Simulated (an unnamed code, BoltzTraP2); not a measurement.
## Strain and the band edges of LuInN2 (invented, alpha-NaFeO2 type): cost of one run

unnamed code; DFT PBE, scalar-relativistic, plane waves, PAW. The cell holds 4 atoms.

Contents of input.yaml:

```yaml
crystal:
  lattice:
    - [1.7016297127, 0.9775487984, 5.360420262]
    - [-1.7016297127, 0.9775487984, 5.360420262]
    - [0.0, -1.9550970902, 5.3604203544]
  atoms:
    - { symbol: In, position: [1.0, 0.0, 0.0] }
    - { symbol: Lu, position: [0.5, 0.5, 0.5] }
    - { symbol: "N", position: [0.2486662504, 0.2486662504, 0.2486662504] }
    - { symbol: "N", position: [0.7513337496, 0.7513337496, 0.7513337496] }
kpoints:
  mp_grid: { grid: [9, 9, 9] }
hamiltonian:
  xc: pbe
scf:
  occupations: { method: gaussian, width: 0.01 }
  n_extra_bands: 8
output:
  forces: true
  stress: true
  eigenvalues: true
  eigenstates: { kpoints: [[0.0, 0.0, 0.0], [0.5, 0.5, 0.5]] }
  write_potential: true
  volumetric_format: npy
relax:
  adjacent_minimum: "off"
  f_tol: 0.002
  max_steps: 30
```

The run is started by

```bash
dft run input.yaml --threads 2 --pin off --max-ram 5120MiB --backend cpu --events-out ev --progress --plain --runs-dir out
```

The cutoff in use is 420 eV. For reference, a run of the same kind (4 atoms, 85 k-points, 32 bands and 1,057 plane waves; 19 SCF cycles) took 14 s and 0.44 GiB on the same hardware.

Q: Estimate wall time and peak memory on 2 threads of Arm Neoverse V2, shared host.

A cutoff of 420 eV is a sphere of radius 10.5 Å⁻¹, so a cell of 53 Å³ holds about V·G³/6π² = 1,046 plane waves. At two electrons a band, the 48 electrons need 24 bands, and 8 more are carried. Symmetry cuts the 9×9×9 mesh from 729 to 205 points. The run has 205 k-points, 32 bands and 1,055 plane waves. Taking the work of a cycle as k-points × spins × bands × plane waves, that is 2.4 times the reference, or 34 s at the reference's 19 cycles. The run needed 18 SCF cycles over 3 ionic steps, which makes it about 32 s. One copy of the wavefunctions takes 0.1 GiB at 16 bytes a coefficient, against 0.043 GiB in the reference; grids, projectors and work arrays come on top. Measured: about 33 s, with a peak of 0.56 GiB. The estimate holds within 25 %.

[Launcher and loader lines and one remark on files are left out of these logs.]

[Logs are printed without paths, hosts, clocks, repeated set-up lines and the standing remarks that a program may print on its own settings, such as how far it seeks lower states.]

[Hosts, paths, dates, database ids (printed as entryN), source tags and the programs' standing remarks are cut or masked in the printed files.]
